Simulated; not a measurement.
```
Zn(0001) / 5.0 Å / 3 layers Cu(111) / 5.0 Å / Zn(0001) under bias
1.0
     2.66480    0.00000    0.00000
    -1.33240    2.30778    0.00000
     0.00000    0.00000   72.36109
Zn Cu
20 3
Direct
  0.33333 0.66667 0.09674
  0.66667 0.33333 0.13092
  0.33333 0.66667 0.16510
  0.66667 0.33333 0.19928
  0.33333 0.66667 0.23346
  0.66667 0.33333 0.26764
  0.33333 0.66667 0.30182
  0.66667 0.33333 0.33600
  0.33333 0.66667 0.37018
  0.66667 0.33333 0.40436
  0.66667 0.33333 0.59564
  0.33333 0.66667 0.62982
  0.66667 0.33333 0.66400
  0.33333 0.66667 0.69818
  0.66667 0.33333 0.73236
  0.33333 0.66667 0.76654
  0.66667 0.33333 0.80072
  0.33333 0.66667 0.83490
  0.66667 0.33333 0.86908
  0.33333 0.66667 0.90326
  0.33333 0.66667 0.47346
  0.66667 0.33333 0.50000
  0.00000 0.00000 0.52654
# method: plane-wave DFT, PBE, PAW files; density and current solved under bias between two reservoirs (Landauer), atoms on ideal sites; PAW set soft_1
# program: unnamed code
# settings of one run: cutoff 420 eV, 8×8×1 k-mesh, Fermi-Dirac occupations, smearing width 0.1 eV, lead face Zn(0001), film Cu(111), film layers 3, gap left 5 Å, gap right 5 Å, PAW set soft 1
# cost: 2 runs, 11 min in all on 4 threads of Arm Neoverse V2, shared host (the runs of this entry)
# notes: The program’s warnings: xc potential rough in thin density. On every other k-point the current without the probe differs by up to 49 % (at 0.5 V), so the mesh isn’t converged.
# conductance at 0 V, with the probe: 3.0e13 S/m²
# current density at 0.5 V, with the probe: 1.44e13 A/m²
# voltage drop at 0.5 V, with the probe: 0.494 V
```

[Logs are printed without paths, hosts, clocks, repeated set-up lines and the standing remarks that a program may print on its own settings, such as how far it seeks lower states.]

[Hosts, paths, dates, database ids (printed as entryN), source tags and the programs' standing remarks are cut or masked in the printed files.]
